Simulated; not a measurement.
# Barriers and T(E) in Si/MgBr2/Ca, part 2 of 3

Aim: where the metal's Fermi level sits in the semiconductor's gap in Si/MgBr2/Ca, and what the stack passes. The semiconductor is Si diamond(111), undoped, with its far face capped by hydrogen, and the metal is Ca fcc(111), with MgBr2 1T layers between them (two layers in the relaxed core). After relaxation the nearest pair at the metal is Ca–Br at 3.40 Å, along the normal. The common net has a side of 3.83 Å, which strains the semiconductor by -1.0 %, the layer between by +0.0 % and the metal by -1.9 %, against typed lattice constants near PBE's. The first steps treat the bulk crystals alone.

PBE+D3(BJ) DFT, plane waves, PAW files (the session's first sound run).

So far: Set-up; The strained electrode, 6 atoms, electrode Si diamond(111); Layer spacing of the electrode, 3 atoms, electrode Ca fcc(111).

## Step 4: Relaxation

System of this step: Si/MgBr2/Ca. The cell holds 18 atoms: 6 Si, 4 Br, 2 Mg, 5 Ca and 1 H. Its edges and angles: a = 3.830 Å, b = 3.830 Å, c = 51.130 Å, α = 90.0°, β = 90.0°, γ = 120.0°. Vacuum lies along c.

The bonds at the contact set its dipole, and with it the barrier heights, so the interface is relaxed first in a short slab. The dipole correction removes the field between the unlike outer faces.

Contents of input.yaml:

```yaml
crystal:
  lattice:
    - [3.83, 0.0, 0.0]
    - [-1.915, 3.3168772965, 0.0]
    - [0.0, 0.0, 51.1297542148]
  atoms:
    - { symbol: Si, position: [0.0, 0.0, 0.1564646676] }
    - { symbol: Si, position: [0.33333333, 0.66666667, 0.1720121354] }
    - { symbol: Si, position: [0.33333333, 0.66666667, 0.2186545387] }
    - { symbol: Si, position: [0.66666667, 0.33333333, 0.2342020064] }
    - { symbol: Si, position: [0.66666667, 0.33333333, 0.2808444097] }
    - { symbol: Si, position: [0.0, 0.0, 0.2963918774] }
    - { symbol: Br, position: [0.0, 0.0, 0.3531103195] }
    - { symbol: Mg, position: [0.66666667, 0.33333333, 0.3824474446] }
    - { symbol: Br, position: [0.33333333, 0.66666667, 0.4117845698] }
    - { symbol: Br, position: [0.0, 0.0, 0.4755439219] }
    - { symbol: Mg, position: [0.66666667, 0.33333333, 0.5048810471] }
    - { symbol: Br, position: [0.33333333, 0.66666667, 0.5342181723] }
    - { symbol: Ca, position: [0.33333333, 0.66666667, 0.5909366143] }
    - { symbol: Ca, position: [0.66666667, 0.33333333, 0.6540862938] }
    - { symbol: Ca, position: [0.0, 0.0, 0.7172359733] }
    - { symbol: Ca, position: [0.33333333, 0.66666667, 0.7803856528] }
    - { symbol: Ca, position: [0.66666667, 0.33333333, 0.8435353324] }
    - { symbol: H, position: [0.0, 0.0, 0.1271275425] }
kpoints:
  mp_grid: { grid: [8, 8, 1] }
scf:
  occupations: { method: fermi_dirac, width: 0.1 }
  max_iter: 150
hamiltonian:
  xc: pbe
  dispersion: d3bj
efield:
  axis: 3
  dipole_correction: true
relax:
  f_tol: 0.04
  max_steps: 60
output:
  forces: true
```

Run with:

```console
dft run input.yaml --threads 4 --pin off --max-ram 16384MiB --backend cpu --events-out ev --progress --plain --runs-dir out
```

Numbers of over 12 decimals in the logs are rounded to 6 here.

What it wrote:

```text
[...]
Crystal: 18 atoms, lattice volume = 649.534 Å³
Basis set: ecut = 420 eV, 12675 PW (Γ), exchange–correlation on 54×54×720 points (8 copies of the dense FFT grid, shifted against one another)
Bands: 80, of which v1, the nominal top of the filled ones, is band 62 counted from 1 (61 counted from 0)
Symmetry: 6 space group operations
[...]
k-points: 10 of 64 (time reversal used)
[...]
SCF iter   1: F=—  HF=-27906.955762 eV  |F-HF|=—  |Δ(HF+E_count)|=         —  Δρ=7.91e-3  dr2=7.88e1  ethr=1.77e-3  p=0.008 e·Å  D=2.10e-3 V/Å  ΔV_dip=-0.11 eV  dr2_dipole=9.96e1  V_vac-E_F(+/−)=3.11/3.23 eV  ⟨swp⟩=18.2  Hψ=5938  notcnv=0
efield: sawtooth ramp at fractional position 0.9353 (placed from the atoms, in the widest stretch of the axis that holds none; the zero of the levels goes with the place), width 0.1000; the density the first Hamiltonian is built on has a dipole p = 0.008 e·Å; the dipole correction subtracts the counter field D = 2.10e-3 V/Å, which shifts the + side's vacuum level by -0.11 eV against the − side's; the planar-averaged density in the ramp window peaks in size at 7.7e-4 e/Å³
[...]
SCF iter   2: F=—  HF=-27910.648786 eV  |F-HF|=—  |Δ(HF+E_count)|=    3.69e0  Δρ=1.98e-2  dr2=3.49e2  ethr=1.77e-3  p=0.141 e·Å  D=3.93e-2 V/Å  ΔV_dip=-2.01 eV  dr2_dipole=3.05e2  V_vac-E_F(+/−)=2.75/4.77 eV  ⟨swp⟩=8.6  Hψ=1981  notcnv=0  recentre
[...]
SCF iter  11: F=-27906.291951 eV  HF=-27906.291976 eV  |F-HF|=2.49e-5  |Δ(HF+E_count)|=   5.56e-6  Δρ=2.41e-5  dr2=2.63e-5  ethr=3.25e-8  p=0.089 e·Å  D=2.48e-2 V/Å  ΔV_dip=-1.27 eV  dr2_dipole=1.70e-6  V_vac-E_F(+/−)=3.04/4.33 eV  ⟨swp⟩=3.4  Hψ=2864  notcnv=0
WARN: efield: at this solve's end the planar-averaged density reaches 5.78e-4 e/Å³ inside the ramp window [0.9158, 0.0549] (bound 1e-5 e/Å³); the window's nearer edge stands 3.69 Å from this solve's nearest atom along the axis. Its work functions, free energy, forces, stress, dipole, levels and responses can be off, and this figure does not tell by how much. The cell may have no vacuum along `efield.axis`. A short vacuum, a low `basis.ecutwfc` or `basis.ecutrho_ratio` and negative occupations (`scf.occupations.method`) can put density there. See the manual's quickstart, § The vacuum guard
WARN: dispersion: an atom stands within reach of a switch of its C6 between two reference coordination numbers of its element: through that C6 alone, e_disp changes by 0.025 eV or more while the distances to its neighbours run over a stretch of 0.05 Å that contains this geometry (sites counted from 0 in the run's list of atoms or, in a supercell that it derives, in that cell's: here a list of 18) — site 5 (Si): coordination number 3.496 (about 3.35 to 3.64 with every neighbour 0.05 Å farther or nearer), switch near 3.404 between the references 3.868 (weight 0.66) and 2.941 (weight 0.34), e_disp changing by some 0.03 eV. [rest of the remark cut]
SCF 1 converged in 11 iterations: F = -27906.291951 eV  dr2 = 2.63e-5
[...]
relax step   1: F+E_penalty+E_count = -27906.29195097 eV  Δ(F+E_penalty+E_count) = +0.000e0 eV  max|allowed force component| = 1.437e0 eV/Å  Δτ_max = 0.0000 Å  (11 SCF iters, dr2 threshold 4.00e-5 eV, accepted)
[...]
SCF iter   1: F=—  HF=-27906.594123 eV  |F-HF|=—  |Δ(HF+E_count)|=         —  Δρ=3.45e-3  dr2=8.59e-1  ethr=7.17e-4  p=0.089 e·Å  D=2.48e-2 V/Å  ΔV_dip=-1.27 eV  dr2_dipole=9.21e-1  V_vac-E_F(+/−)=3.07/4.35 eV  ⟨swp⟩=1.0  Hψ=3049  notcnv=0
efield: sawtooth ramp at fractional position 0.9353 (handed on by an earlier solve), width 0.1000; the density the first Hamiltonian is built on has a dipole p = 0.089 e·Å; the dipole correction subtracts the counter field D = 2.48e-2 V/Å, which shifts the + side's vacuum level by -1.27 eV against the − side's; the planar-averaged density in the ramp window peaks in size at 5.3e-4 e/Å³
[...]
SCF iter   2: F=—  HF=-27906.574283 eV  |F-HF|=—  |Δ(HF+E_count)|=   1.98e-2  Δρ=1.06e-3  dr2=2.19e-1  ethr=6.99e-4  p=0.090 e·Å  D=2.51e-2 V/Å  ΔV_dip=-1.28 eV  dr2_dipole=2.14e-1  V_vac-E_F(+/−)=3.03/4.33 eV  ⟨swp⟩=2.5  Hψ=952  notcnv=0
[...]
SCF iter   7: F=-27906.571336 eV  HF=-27906.571411 eV  |F-HF|=7.45e-5  |Δ(HF+E_count)|=   3.11e-5  Δρ=3.03e-5  dr2=5.38e-5  ethr=8.13e-8  p=0.094 e·Å  D=2.63e-2 V/Å  ΔV_dip=-1.35 eV  dr2_dipole=2.48e-5  V_vac-E_F(+/−)=3.04/4.40 eV  ⟨swp⟩=3.0  Hψ=2922  notcnv=0
[...]
SCF 2 converged in 7 iterations: F = -27906.571336 eV  dr2 = 5.38e-5
[...]
relax step   2: F+E_penalty+E_count = -27906.57133620 eV  Δ(F+E_penalty+E_count) = -2.794e-1 eV  max|allowed force component| = 4.651e-1 eV/Å  Δτ_max = 0.1947 Å  (7 SCF iters, dr2 threshold 1.00e-4 eV, accepted)
[...]
SCF iter   8: F=-27906.652218 eV  HF=-27906.652226 eV  |F-HF|=8.06e-6  |Δ(HF+E_count)|=   5.07e-6  Δρ=1.32e-5  dr2=8.88e-6  ethr=1.10e-8  p=0.098 e·Å  D=2.73e-2 V/Å  ΔV_dip=-1.39 eV  dr2_dipole=3.88e-7  V_vac-E_F(+/−)=3.01/4.42 eV  ⟨swp⟩=3.9  Hψ=2950  notcnv=0
[...]
SCF 3 converged in 8 iterations: F = -27906.652218 eV  dr2 = 8.88e-6
relax step   3: F+E_penalty+E_count = -27906.65221825 eV  Δ(F+E_penalty+E_count) = -8.088e-2 eV  max|allowed force component| = 2.393e-1 eV/Å  Δτ_max = 0.1945 Å  (8 SCF iters, dr2 threshold 1.35e-5 eV, accepted)
[...]
relax step   4: F+E_penalty+E_count = -27906.68616699 eV  Δ(F+E_penalty+E_count) = -3.395e-2 eV  max|allowed force component| = 1.172e-1 eV/Å  Δτ_max = 0.1930 Å  (8 SCF iters, dr2 threshold 6.00e-6 eV, accepted)
[...]
relax step   5: F+E_penalty+E_count = -27906.69426655 eV  Δ(F+E_penalty+E_count) = -8.100e-3 eV  max|allowed force component| = 6.181e-2 eV/Å  Δτ_max = 0.0699 Å  (8 SCF iters, dr2 threshold 3.29e-6 eV, accepted)
[...]
relax step   6: F+E_penalty+E_count = -27906.69934616 eV  Δ(F+E_penalty+E_count) = -5.080e-3 eV  max|allowed force component| = 8.054e-2 eV/Å  Δτ_max = 0.1048 Å  (11 SCF iters, accepted)
[...]
relax step   7: F+E_penalty+E_count = -27906.70105493 eV  Δ(F+E_penalty+E_count) = -1.709e-3 eV  max|allowed force component| = 6.476e-2 eV/Å  Δτ_max = 0.0626 Å  (9 SCF iters, dr2 threshold 1.80e-6 eV, accepted)
[...]
relax step   8: F+E_penalty+E_count = -27906.70186758 eV  Δ(F+E_penalty+E_count) = -8.126e-4 eV  max|allowed force component| = 2.766e-2 eV/Å  Δτ_max = 0.0567 Å  (8 SCF iters, dr2 threshold 2.71e-6 eV, accepted)
[...]
SCF iter   4: F=-27906.701869 eV  HF=-27906.701869 eV  |F-HF|=8.87e-8  |Δ(HF+E_count)|=   1.20e-8  Δρ=1.10e-6  dr2=8.35e-8  ethr=8.13e-11  p=0.100 e·Å  D=2.79e-2 V/Å  ΔV_dip=-1.42 eV  dr2_dipole=1.14e-8  V_vac-E_F(+/−)=2.96/4.41 eV  ⟨swp⟩=3.2  Hψ=2777  notcnv=0
[...]
SCF 9 converged in 4 iterations: F = -27906.701869 eV  dr2 = 8.35e-8
relax step   9: F+E_penalty+E_count = -27906.70186937 eV  Δ(F+E_penalty+E_count) = -1.793e-6 eV  max|allowed force component| = 2.765e-2 eV/Å  Δτ_max = 0.0000 Å  (4 SCF iters, accepted)
SCF converged after 4 iterations
Free energy (F): -27906.701869 eV
[...]
Internal energy: -27906.393798 eV  (E = F + TS)
E sigma→0 (E₀):  -27906.547834 eV
Entropy (-TS):   -0.308071 eV (-17.115 meV/atom)
Fermi energy:    3.572871 eV
Dipole field:    D = 0.027771 V/Å  (p = 0.099685 e·Å, saw-weighted, corrected)
Work function:   Φ+ = 2.9677 eV (in doubt: plateau slope 1.1e-1 eV/Å)   Φ− = 4.4074 eV
Levels:          The Fermi level and band energies are counted from a zero that moves with the ramp; work functions are not
Vacuum region:   at the solve's end the planar-averaged density reaches 6.81e-4 e/Å³ inside the ramp window [0.9158, 0.0549] (bound 1e-5 e/Å³)
[...]
--- Forces (eV/Å), atoms counted from 1 ---
  atom   1  Si    -0.00000000     0.00000000     0.00265281
  atom   2  Si     0.00000000    -0.00000000     0.00674497
  atom   3  Si    -0.00000000     0.00000000    -0.00743320
  atom   4  Si     0.00000000    -0.00000000     0.00623485
  atom   5  Si    -0.00000000     0.00000000    -0.00526749
  atom   6  Si     0.00000000    -0.00000000    -0.00290162
  atom   7  Br     0.00000000    -0.00000000    -0.02766033
  atom   8  Mg    -0.00000000     0.00000000     0.02382552
  atom   9  Br    -0.00000000     0.00000000     0.00428071
  atom  10  Br     0.00000000    -0.00000000    -0.01562417
  atom  11  Mg     0.00000000     0.00000000     0.01857354
  atom  12  Br    -0.00000000     0.00000000    -0.00126404
  atom  13  Ca    -0.00000000     0.00000000    -0.00853376
  atom  14  Ca    -0.00000000     0.00000000     0.00201823
  atom  15  Ca    -0.00000000     0.00000000     0.00053350
  atom  16  Ca     0.00000000    -0.00000000    -0.00044428
  atom  17  Ca     0.00000000    -0.00000000     0.00584860
  atom  18  H      0.00000000    -0.00000000    -0.00181304
  max |Σ_I F_I| component: 2.29e-4 eV/Å
--- Relaxed structure (9 steps of the walk, 9 accepted, 0 SCFs on fresh bases) ---
  F+E_penalty+E_count = -27906.70186937 eV   max|allowed force component| = 2.765e-2 eV/Å
  atoms:
    - { symbol: Si, position: [2.6997492582491923e-18, 0, 0.151000] }
    - { symbol: Si, position: [0.333333, 0.666667, 0.166008] }
    - { symbol: Si, position: [0.333333, 0.666667, 0.211972] }
    - { symbol: Si, position: [0.666667, 0.333333, 0.227008] }
    - { symbol: Si, position: [0.666667, 0.333333, 0.273260] }
    - { symbol: Si, position: [5.124859452256962e-18, 0, 0.286019] }
    - { symbol: Br, position: [-1.3102629409812506e-18, 0, 0.355762] }
    - { symbol: Mg, position: [0.666667, 0.333333, 0.384664] }
    - { symbol: Br, position: [0.333333, 0.666667, 0.414769] }
    - { symbol: Br, position: [-1.0910017930729933e-18, 0, 0.477752] }
    - { symbol: Mg, position: [0.666667, 0.333333, 0.506484] }
    - { symbol: Br, position: [0.333333, 0.666667, 0.536871] }
    - { symbol: Ca, position: [0.333333, 0.666667, 0.603313] }
    - { symbol: Ca, position: [0.666667, 0.333333, 0.662976] }
    - { symbol: Ca, position: [-3.335278760489028e-18, 0, 0.723987] }
    - { symbol: Ca, position: [0.333333, 0.666667, 0.785124] }
    - { symbol: Ca, position: [0.666667, 0.333333, 0.845307] }
    - { symbol: H, position: [2.737022817207438e-18, 0, 0.121587] }
```

Run time: 90 s. Hardware: 4 threads of Arm Neoverse V2, shared host; peak memory 1.5 GiB; 5.8 min of CPU time.

This run has no spin polarisation although its electron count is odd.

Step by step:

```tsv
step	energy less that of the first step (eV)	largest force component (eV/Å)
1	0.0000	1.4375
2	-0.2794	0.4651
3	-0.3603	0.2393
4	-0.3942	0.1172
5	-0.4023	0.0618
6	-0.4074	0.0805
7	-0.4091	0.0648
8	-0.4099	0.0277
9	-0.4099	0.0276
```

The run keeps the 6 symmetry operations that it works with, so distortions that break them were not tested.

The atoms that moved most (Å):

```tsv
atom	dx	dy	dz	length
Ca13	0.000	0.000	0.633	0.633
Si6	0.000	0.000	-0.530	0.530
Ca14	0.000	0.000	0.455	0.455
Si5	0.000	0.000	-0.388	0.388
Si4	0.000	0.000	-0.368	0.368
Ca15	0.000	0.000	0.345	0.345
Si3	0.000	0.000	-0.342	0.342
Si2	0.000	0.000	-0.307	0.307
```

Numbers from this step:

* free energy: -27906.7019 eV
* Fermi energy: 3.573 eV

The largest force component on a free atom ends at 0.028 eV/Å. At one or more of this run's solves the program warned of density in the dipole ramp over its bound, where dipole, forces and levels can be off.

(Part 2 of 3 ends here.)

[Logs are printed without paths, hosts, clocks, repeated set-up lines and the standing remarks that a program may print on its own settings, such as how far it seeks lower states.]

[Hosts, paths, dates, database ids (printed as entryN), source tags and the programs' standing remarks are cut or masked in the printed files.]
